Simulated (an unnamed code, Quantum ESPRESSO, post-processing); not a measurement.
# Rh(100), 5 layers, one monolayer of S on top sites: vacuum level and surface dipole, part 2 of 2

How much energy does it take to lift an electron out of Rh(100), 5 layers, one monolayer of S on top sites, and how far do the settings matter?

Quantum ESPRESSO 7.5; plane-wave DFT, PBE, GBRV ultrasoft pseudopotentials; geometry and cross-check by the unnamed code with PAW datasets.

So far. Step 8 (Ground state: open boundaries by the effective …): The upper level is 5.114 eV against 5.113 eV from the periodic run. Step 9 (Self-consistent run: PBEsol, GBRV ultrasoft): The upper face goes from 5.114 eV (PBE, GBRV) to 5.171 eV, a change of +0.057 eV.

## Step 10: Ground state: Wu-Cohen, GBRV ultrasoft

Level of this step: plane-wave DFT, Wu-Cohen, GBRV ultrasoft pseudopotentials made under PBE (Quantum ESPRESSO 7.5). input_dft overrides the functional of the files.

gbrv-wc.in

```
&control
  prefix = 'gbrv-wc'
  outdir = './out'
  pseudo_dir = './pseudo'
  calculation = 'scf'
  tprnfor = .true.
/
&system
  ibrav = 0
  nat = 6
  ntyp = 2
  ecutwfc = 40
  ecutrho = 200
  input_dft = 'wc'
  occupations = 'smearing'
  smearing = 'mv'
  degauss = 0.02
  assume_isolated = 'esm'
  esm_bc = 'bc1'
/
&electrons
  conv_thr = 1e-07
  mixing_beta = 0.4
  electron_maxstep = 120
  mixing_mode = 'local-TF'
/
ATOMIC_SPECIES
  Rh  102.9055  rh_pbe_v1.4.uspp.F.UPF
  S   32.0600  s_pbe_v1.4.uspp.F.UPF
CELL_PARAMETERS angstrom
  2.68700576850000 0.00000000000000 0.00000000000000
  0.00000000000000 2.68700576850000 0.00000000000000
  0.00000000000000 0.00000000000000 26.60000000000000
ATOMIC_POSITIONS crystal
  Rh  0.000000000000 0.000000000000 -0.185982623523
  Rh  0.500000000000 0.500000000000 -0.114554052123
  Rh  0.000000000000 0.000000000000 -0.043125480723
  Rh  0.500000000000 0.500000000000 0.029824645606
  Rh  0.000000000000 0.000000000000 0.102786210192
  S   0.000000000000 0.000000000000 0.185982623523
K_POINTS automatic
  10 10 1 0 0 0
```

The run is started by

```bash
OMP_NUM_THREADS=1 mpirun -n 4 pw.x -nk 4 -in gbrv-wc.in > gbrv-wc.out
```

Hardware: 4 MPI ranks of Arm Neoverse V2, shared host.

Read from the output:

| Quantity | Value |
| --- | --- |
| free energy | -11965.6238 eV |
| Fermi energy | -5.182 eV |
| vacuum line at the upper end of the cell, over the Fermi level | 5.160 eV |

Electrostatic potential energy of an electron; zero at the Fermi level. Table of potential energy, planar mean by z:

z (Å), potential energy, planar mean (eV) and a bar from the least value:
```
    -13.0        5.2 ##############################
    -12.5        5.2 ##############################
    -12.0        5.2 ##############################
    -11.5        5.2 ##############################
    -11.0        5.2 ##############################
    -10.5        5.2 ##############################
    -10.0        5.2 ##############################
     -9.5        5.2 ##############################
     -9.0        5.2 ##############################
     -8.5        5.2 ##############################
     -8.0        5.2 ##############################
     -7.5        5.1 ##############################
     -7.0        5.0 ##############################
     -6.5        4.3 #############################
     -6.0        1.8 #########################
     -5.5       -7.4 #############
     -5.0      -15.4 ##
     -4.5      -10.3 #########
     -4.0       -2.9 ###################
     -3.5      -10.5 #########
     -3.0      -15.8 ##
     -2.5       -8.6 ###########
     -2.0       -3.6 ##################
     -1.5      -12.4 ######
     -1.0      -15.2 ###
     -0.5       -6.6 ##############
      0.0       -3.9 ##################
      0.5      -13.3 #####
      1.0      -14.6 ###
      1.5       -5.4 ################
      2.0       -4.7 #################
      2.5      -13.9 ####
      3.0      -13.3 #####
      3.5       -3.0 ###################
      4.0        1.0 ########################
      4.5       -8.8 ###########
      5.0      -17.1 
      5.5       -5.0 ################
      6.0        3.1 ###########################
      6.5        4.8 #############################
      7.0        5.1 ##############################
      7.5        5.1 ##############################
      8.0        5.2 ##############################
      8.5        5.2 ##############################
      9.0        5.2 ##############################
      9.5        5.2 ##############################
     10.0        5.2 ##############################
     10.5        5.2 ##############################
     11.0        5.2 ##############################
     11.5        5.2 ##############################
     12.0        5.2 ##############################
     12.5        5.2 ##############################
     13.0        5.2 ##############################
```

The upper face goes from 5.114 eV (PBE, GBRV) to 5.160 eV, a change of +0.047 eV.

## Step 11: Self-consistent run: PW91, GBRV ultrasoft

Level of this step: plane-wave DFT, PW91, GBRV ultrasoft pseudopotentials made under PBE (Quantum ESPRESSO 7.5). input_dft overrides the functional of the files.

gbrv-pw91.in is the input of step 10 with these lines changed:

```diff
@@ -1,3 +1,3 @@
 &control
-  prefix = 'gbrv-wc'
+  prefix = 'gbrv-pw91'
   outdir = './out'
@@ -13,3 +13,3 @@
   ecutrho = 200
-  input_dft = 'wc'
+  input_dft = 'pw91'
   occupations = 'smearing'
```

The run is started by

```bash
OMP_NUM_THREADS=1 mpirun -n 4 pw.x -nk 4 -in gbrv-pw91.in > gbrv-pw91.out
```

Numbers from this step:

```
free energy                                                    : -11981.5478 eV
Fermi energy                                                   : -5.150 eV
vacuum line at the lower end of the cell, over the Fermi level : 5.146 eV
vacuum line at the upper end of the cell, over the Fermi level : 5.154 eV
```

The potential energy, planar mean oscillates, so the rows of the table below give means over windows of 1.94 Å about each position, cut where the curve ends. Its maxima inside the range that stand out by 2 % of the span (Å: eV): -4.0: -2.99, -2.1: -3.28, -0.2: -2.80, 1.8: -2.78, 3.9: 1.15. Its minima: -5.0: -15.5, -3.0: -15.8, -1.1: -15.9, 0.8: -15.9, 2.8: -15.7, 5.0: -17.2.

Electrostatic potential energy of an electron; zero at the Fermi level. Potential energy, planar mean against z; means over each step:

```csv
z (Å),"potential energy, planar mean (eV)"
-12.33,5.15
-10.39,5.15
-8.45,5.13
-6.51,2.83
-4.57,-9.48
-2.63,-9.87
-0.69,-9.64
1.25,-9.58
3.19,-7.70
5.13,-7.39
7.07,4.91
9.01,5.15
10.95,5.15
12.89,5.15
```

The upper face goes from 5.114 eV (PBE, GBRV) to 5.154 eV, a change of +0.040 eV.

## Step 12: All levels side by side

All levels:

```csv
level,upper face (eV),lower face (eV),dipole (e Å),CPU time (s)
"QE PBE GBRV, sawtooth",5.113,5.086,-0.001083,-
"QE PBE GBRV, ESM bc1",5.114,5.087,-,-
"QE PBEsol GBRV ultrasoft, ESM bc1",5.171,5.204,-,-
"QE Wu-Cohen GBRV ultrasoft, ESM bc1",5.16,5.204,-,-
"QE PW91 GBRV ultrasoft, ESM bc1",5.154,5.146,-,-
"unnamed-code PBE PAW, sawtooth (time of the whole relaxation)",5.107,5.082,-0.001003,98.09
```

The times are CPU seconds on a shared host.

## Step 13: SCF with pw.x

Level of this step: plane-wave DFT, PBE, GBRV ultrasoft pseudopotentials (Quantum ESPRESSO 7.5).

esm.w0.in is the input of step 11 with these lines changed:

```diff
@@ -1,3 +1,3 @@
 &control
-  prefix = 'gbrv-pw91'
+  prefix = 'esm.w0'
   outdir = './out'
@@ -13,3 +13,2 @@
   ecutrho = 200
-  input_dft = 'pw91'
   occupations = 'smearing'
@@ -25,2 +24,3 @@
   mixing_mode = 'local-TF'
+  diagonalization = 'ppcg'
 /
@@ -41,2 +41,2 @@
 K_POINTS automatic
-  10 10 1 0 0 0
+  7 7 1 0 0 0
```

The run is started by

```bash
OMP_NUM_THREADS=1 mpirun -n 4 pw.x -nk 2 -in esm.w0.in > esm.w0.out
```

The input was rejected at the start.

The fault put into the input: an eigensolver that this release has dropped (electrons.diagonalization = "ppcg").

The message: “iosys (1): PPCG diagonalization not supported anymore (Dec. 2024)”. This release no longer has that solver; david, paro or rmm-davidson serve.

## Step 14: Self-consistent run, with ATOMIC_POSITIONS = about z = c/2

One more run, with a changed input.

esm.bad.in

```
&control
  prefix = 'esm.bad'
  outdir = './out'
  pseudo_dir = './pseudo'
  calculation = 'scf'
  tprnfor = .true.
/
&system
  ibrav = 0
  nat = 6
  ntyp = 2
  ecutwfc = 40
  ecutrho = 200
  occupations = 'smearing'
  smearing = 'mv'
  degauss = 0.02
  assume_isolated = 'esm'
  esm_bc = 'bc1'
/
&electrons
  conv_thr = 1e-07
  mixing_beta = 0.4
  electron_maxstep = 60
  mixing_mode = 'local-TF'
/
ATOMIC_SPECIES
  Rh  102.9055  rh_pbe_v1.4.uspp.F.UPF
  S   32.0600  s_pbe_v1.4.uspp.F.UPF
CELL_PARAMETERS angstrom
  2.68700576850000 0.00000000000000 0.00000000000000
  0.00000000000000 2.68700576850000 0.00000000000000
  0.00000000000000 0.00000000000000 26.60000000000000
ATOMIC_POSITIONS crystal
  Rh  0.000000000000 0.000000000000 0.312030075200
  Rh  0.500000000000 0.500000000000 0.383458646600
  Rh  0.000000000000 0.000000000000 0.454887218000
  Rh  0.500000000000 0.500000000000 0.527837344329
  Rh  0.000000000000 0.000000000000 0.600798908915
  S   0.000000000000 0.000000000000 0.683995322246
K_POINTS automatic
  10 10 1 0 0 0
```

The run is started by

```bash
OMP_NUM_THREADS=1 mpirun -n 4 pw.x -nk 4 -in esm.bad.in > esm.bad.out
```

The input was rejected at the start.

The program's message: “Error in routine esm_check (4): incorrect atomic position for ESM”

The change that led to it: ATOMIC_POSITIONS = "about z = c/2".

The message: “esm_check (4): incorrect atomic position for ESM”. ESM wants the slab about z = 0 inside the cell and no k-points along the normal.

## Step 15: A check by hand

In the first self-consistent run, on its own zero, the Fermi level is 5.524 eV and the upper vacuum level 10.637 eV: φ = 10.637 − (5.524) = 5.113 eV.

## Step 16: Summary of results

| Quantity | Value |
| --- | --- |
| work function of the covered face, PBE, GBRV | 5.11 eV |
| work function of the bare face, PBE, GBRV | 5.09 eV |
| covered face by ESM | 5.11 eV |
| dipole along the normal | -0.00108 e·Å |
| covered face by the unnamed code | 5.11 eV |

In words: At the first level (PBE, GBRV ultrasoft) the work function comes to 5.11 eV on the upper face and 5.09 eV on the lower. The S layer ends 2.21 Å above the top metal plane and leaves the work function within 0.05 eV of the bare face. This is the step −180.95 p/A = +0.03 eV of the slab's dipole p = -0.001083 e Å, which the dipole correction builds in. The bare face is held at bulk positions, so it is no relaxed clean surface. ESM differs from the periodic treatment by +0 meV on the upper face and +1 meV on the lower. Over the levels tried the upper face spans 5.11 eV (unnamed-code PBE PAW, sawtooth) to 5.17 eV (QE PBEsol GBRV ultrasoft, ESM bc1). Quantum ESPRESSO and the unnamed code give 5.11 and 5.11 eV for the upper face, which agree. The unnamed code ran with Fermi-Dirac smearing of 0.1 eV against cold smearing of 0.02 Ry, which alone can move a level by some tens of meV. With 10×10 points and so few layers the values hold to some 0.05 to 0.1 eV. The slab is cut at a tabulated measured bulk lattice constant, given to two decimals. A full 1×1 monolayer may not be the stable structure at this coverage.

[Logs are printed without paths, hosts, clocks, repeated set-up lines and the standing remarks that a program may print on its own settings, such as how far it seeks lower states.]

[Hosts, paths, dates, database ids (printed as entryN), source tags and the programs' standing remarks are cut or masked in the printed files.]

[Maps of the electrostatic potential energy from the unnamed code leave out the sawtooth potential of an applied field or a dipole correction, so their vacuum need not be flat; planar profiles and work functions include it.]
